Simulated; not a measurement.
# Simulated STM of Ir(221), part 2 of 2

Wanted: filled- and empty-state images of Ir(221).

Plane-wave DFT, LDA, built-in PAW (the session's first sound run).

So far, work function, upper face (eV): step 2 (relaxation) 5.54; step 3 (band densities for the images) 5.54.

### 4. The same run with other settings

A run with a changed input: it repeats the earlier run that gave the images with kpoints.mp_grid.grid from [22, 8, 1] to [6, 2, 1]; its output block differs too.

input.yaml

```yaml
crystal:
  lattice:
    - [2.71529004, 0.0, 0.0]
    - [0.0, 8.14587012, 0.0]
    - [0.0, 0.0, 25.96]
  atoms:
    - { symbol: Ir, position: [0.5, 0.83333333, 0.3274268105] }
    - { symbol: Ir, position: [0.0, 0.11111111, 0.3520801233] }
    - { symbol: Ir, position: [0.5, 0.38888889, 0.3767334361] }
    - { symbol: Ir, position: [0.0, 0.66666667, 0.4013867488] }
    - { symbol: Ir, position: [0.5, 0.94444444, 0.4260400616] }
    - { symbol: Ir, position: [0.0, 0.2238380264, 0.4479894957] }
    - { symbol: Ir, position: [0.5, 0.5001841348, 0.4734400856] }
    - { symbol: Ir, position: [0.0, 0.7780873599, 0.4982462502] }
    - { symbol: Ir, position: [0.5, 0.0546994195, 0.5213307186] }
    - { symbol: Ir, position: [0.0, 0.3295809381, 0.5450539314] }
    - { symbol: Ir, position: [0.5, 0.6084958693, 0.5690544239] }
    - { symbol: Ir, position: [0.0, 0.8925642595, 0.5980990498] }
    - { symbol: Ir, position: [0.5, 0.1694764803, 0.6174205567] }
    - { symbol: Ir, position: [0.0, 0.4422748837, 0.6406930743] }
    - { symbol: Ir, position: [0.5, 0.7086195639, 0.6626070505] }
kpoints:
  mp_grid: { grid: [6, 2, 1] }
hamiltonian:
  xc: lda
scf:
  occupations: { method: fermi_dirac, width: 0.05 }
  convergence: { dr2_threshold: 1.0e-09 }
  n_extra_bands: 30
efield:
  axis: 3
  dipole_correction: true
  ramp_position: 0.97
  ramp_width: 0.06
output:
  band_densities: [{ e_range: [-0.7, 0] }, { e_range: [0, 0.7] }]
  write_potential: true
  write_density: true
  volumetric_format: npy
```

Command:

```bash
> dft run input.yaml --threads 4 --pin off --max-ram 6144MiB --backend cpu --events-out ev --progress --plain --runs-dir out
```

Elapsed: 27 s, on 4 threads of Arm Neoverse V2, shared host; peak memory 2.1 GiB; 1.7 min of CPU time.

| quantity | this run | earlier run | difference |
| --- | --- | --- | --- |
| work function, upper face (eV) | 5.474 | 5.538 | -0.064 |
| work function, lower face (eV) | 5.536 | 5.592 | -0.056 |
| dipole along the normal (e·Å) | 0.007514 | 0.006587 | 9.3e-4 |
| decay constant at -0.7 V (Å⁻¹) | 1.336 | 1.312 | 0.024 |
| corrugation at -0.7 V, setpoint from 3 Å (Å) | 1.131 | 1.270 | -0.14 |
| decay constant at +0.7 V (Å⁻¹) | 1.218 | 1.225 | -0.0072 |
| corrugation at +0.7 V, setpoint from 3 Å (Å) | 1.402 | 1.298 | 0.10 |

What moves beyond 0.01 in its unit (for the dipole 0.5 % and 5e-5 e·Å, for corrugations under 0.1 Å a tenth of their size): dipole along the normal (+0.000927 e·Å), corrugation at -0.7 V, setpoint from 3 Å (-0.139 Å), corrugation at +0.7 V, setpoint from 3 Å (+0.104 Å), work function, upper face (-0.064 eV) and work function, lower face (-0.0564 eV), among others.

The change shows in the results, which are not taken further.

### 5. The same run with other settings: hamiltonian.xc = "pbe"

This step: plane-wave DFT, LDA, built-in PAW; Tersoff-Hamann images, but for the change named below.

Another changed input: it repeats the earlier run that gave the images with hamiltonian.xc from lda to pbe; its output block differs too.

input.yaml, as its differences from that of step 4:

```diff
@@ -22,5 +22,5 @@
 kpoints:
-  mp_grid: { grid: [6, 2, 1] }
+  mp_grid: { grid: [22, 8, 1] }
 hamiltonian:
-  xc: lda
+  xc: pbe
 scf:
```

Run time: 4.5 min. Hardware: 4 threads; peak memory 5.9 GiB; 18 min of CPU time.

Numbers from this step:

```
energy at zero smearing        : -179022.0451 eV
work function, upper face      : 5.180 eV
work function, lower face      : 5.235 eV
dipole along the normal        : 0.006675 e·Å
decay constant at -0.7 V       : 1.263 Å⁻¹
decay constant at +0.7 V       : 1.173 Å⁻¹
step between the vacuum levels : -0.05460 eV
```

Tip height over the top atom over a1 and a2. Constant current at the density 1.329e-04 e/Å^3, sample bias -0.7 V.

Ten even steps from '0' (2.09 Å) to '9' (3.38 Å), each cell a mean:
```
33344444444444444433
55555556666666555555
77777777777777777777
88888888888888888888
99999999999999999999
99999999999999999999
99999999999999999999
99999999999999999999
88889999999999999888
88888888888888888888
77777777777777777777
66666666666666666666
55555555555555555555
44444444444444444444
44333333333333333334
33322222222222222233
11111111111111111111
00000111111111110000
00000000000000000000
00000000000000000000
00000000111110000000
11111222222222221111
```
Columns: a1 from 0 to 0.95; rows upwards: a2 from 0 to 0.967.

Tip height over the top atom over a1 and a2. Constant current at the density 1.833e-04 e/Å^3, sample bias +0.7 V.

Values in Å, 12 rows by 16 columns, each cell a mean:
```
2.82 2.82 2.83 2.84 2.86 2.87 2.88 2.88 2.89 2.88 2.88 2.87 2.85 2.84 2.83 2.82
3.16 3.16 3.17 3.18 3.19 3.20 3.21 3.21 3.21 3.21 3.20 3.20 3.19 3.18 3.17 3.16
3.34 3.34 3.35 3.35 3.37 3.37 3.38 3.39 3.39 3.38 3.38 3.37 3.36 3.35 3.34 3.34
3.35 3.35 3.36 3.37 3.38 3.39 3.40 3.40 3.40 3.40 3.40 3.39 3.38 3.37 3.36 3.35
3.21 3.22 3.22 3.23 3.25 3.26 3.27 3.27 3.27 3.27 3.26 3.26 3.24 3.23 3.22 3.22
2.98 2.99 2.99 3.00 3.01 3.01 3.02 3.02 3.03 3.02 3.02 3.01 3.00 3.00 2.99 2.99
2.78 2.78 2.77 2.77 2.76 2.75 2.74 2.73 2.73 2.73 2.74 2.75 2.76 2.77 2.77 2.78
2.65 2.64 2.63 2.62 2.60 2.58 2.56 2.55 2.54 2.55 2.56 2.58 2.60 2.62 2.64 2.65
2.44 2.44 2.43 2.42 2.40 2.38 2.37 2.36 2.35 2.36 2.37 2.38 2.40 2.42 2.43 2.44
2.22 2.22 2.22 2.22 2.22 2.22 2.22 2.22 2.22 2.22 2.22 2.22 2.22 2.22 2.22 2.22
2.10 2.11 2.12 2.13 2.15 2.17 2.18 2.18 2.19 2.18 2.18 2.16 2.15 2.13 2.12 2.11
2.31 2.32 2.33 2.34 2.36 2.38 2.39 2.40 2.40 2.40 2.39 2.38 2.36 2.34 2.33 2.32
```
Columns: a1 from 0 to 0.95; rows upwards: a2 from 0 to 0.967.

| quantity | this run | earlier run | difference |
| --- | --- | --- | --- |
| work function, upper face (eV) | 5.180 | 5.538 | -0.36 |
| work function, lower face (eV) | 5.235 | 5.592 | -0.36 |
| dipole along the normal (e·Å) | 0.006675 | 0.006587 | 8.8e-5 |
| decay constant at -0.7 V (Å⁻¹) | 1.263 | 1.312 | -0.049 |
| corrugation at -0.7 V, setpoint from 3 Å (Å) | 1.295 | 1.270 | 0.025 |
| decay constant at +0.7 V (Å⁻¹) | 1.173 | 1.225 | -0.052 |
| corrugation at +0.7 V, setpoint from 3 Å (Å) | 1.333 | 1.298 | 0.035 |

What moves beyond 0.01 in its unit (for the dipole 0.5 % and 5e-5 e·Å, for corrugations under 0.1 Å a tenth of their size): work function, upper face (-0.358 eV), work function, lower face (-0.357 eV), decay constant at +0.7 V (-0.0523 Å⁻¹), decay constant at -0.7 V (-0.0491 Å⁻¹) and corrugation at +0.7 V, setpoint from 3 Å (+0.0349 Å), among others.

### 6. Results

- work function: 5.54 eV
- filled states, sample bias -0.2 V, setpoint the mean density at 3 Å: corrugation 1.5 Å, highest over Ir
- filled states, sample bias -0.2 V, setpoint the mean density at 4.5 Å: corrugation 1.1 Å, highest over Ir
- filled states, sample bias -0.7 V, setpoint the mean density at 3 Å: corrugation 1.3 Å, highest over Ir
- filled states, sample bias -0.7 V, setpoint the mean density at 4.5 Å: corrugation 1.00 Å, highest over Ir
- filled states, sample bias -1.5 V, setpoint the mean density at 3 Å: corrugation 1.2 Å, highest over Ir
- filled states, sample bias -1.5 V, setpoint the mean density at 4.5 Å: corrugation 0.93 Å, highest over Ir
- empty states, sample bias +0.2 V, setpoint the mean density at 3 Å: corrugation 1.3 Å, highest over Ir
- empty states, sample bias +0.2 V, setpoint the mean density at 4.5 Å: corrugation 1.1 Å, highest over Ir
- empty states, sample bias +0.7 V, setpoint the mean density at 3 Å: corrugation 1.3 Å, highest over Ir
- empty states, sample bias +0.7 V, setpoint the mean density at 4.5 Å: corrugation 0.98 Å, highest over Ir
- empty states, sample bias +1.5 V, setpoint the mean density at 3 Å: corrugation 1.3 Å, highest over Ir
- empty states, sample bias +1.5 V, setpoint the mean density at 4.5 Å: corrugation 1.0 Å, highest over Ir

In words: The bright spots lie over Ir in the filled states and over Ir in the empty states, with corrugations from 0.93 to 1.5 Å. Between 3 and 5 Å the density falls as exp(−2κz) with κ from 1.19 to 1.34 Å⁻¹, so the current drops by a factor of 11 to 15 per ångström. On this stepped face the corrugation is mostly the profile of the step. The Tersoff-Hamann model takes an s-wave tip and leaves out forces between tip and sample. The in-plane cell was held at the value typed in, not relaxed. Spin-orbit coupling is left out, which matters for the bands of elements this heavy.

[Logs are printed without paths, hosts, clocks, repeated set-up lines and the standing remarks that a program may print on its own settings, such as how far it seeks lower states.]

[Hosts, paths, dates, database ids (printed as entryN), source tags and the programs' standing remarks are cut or masked in the printed files.]
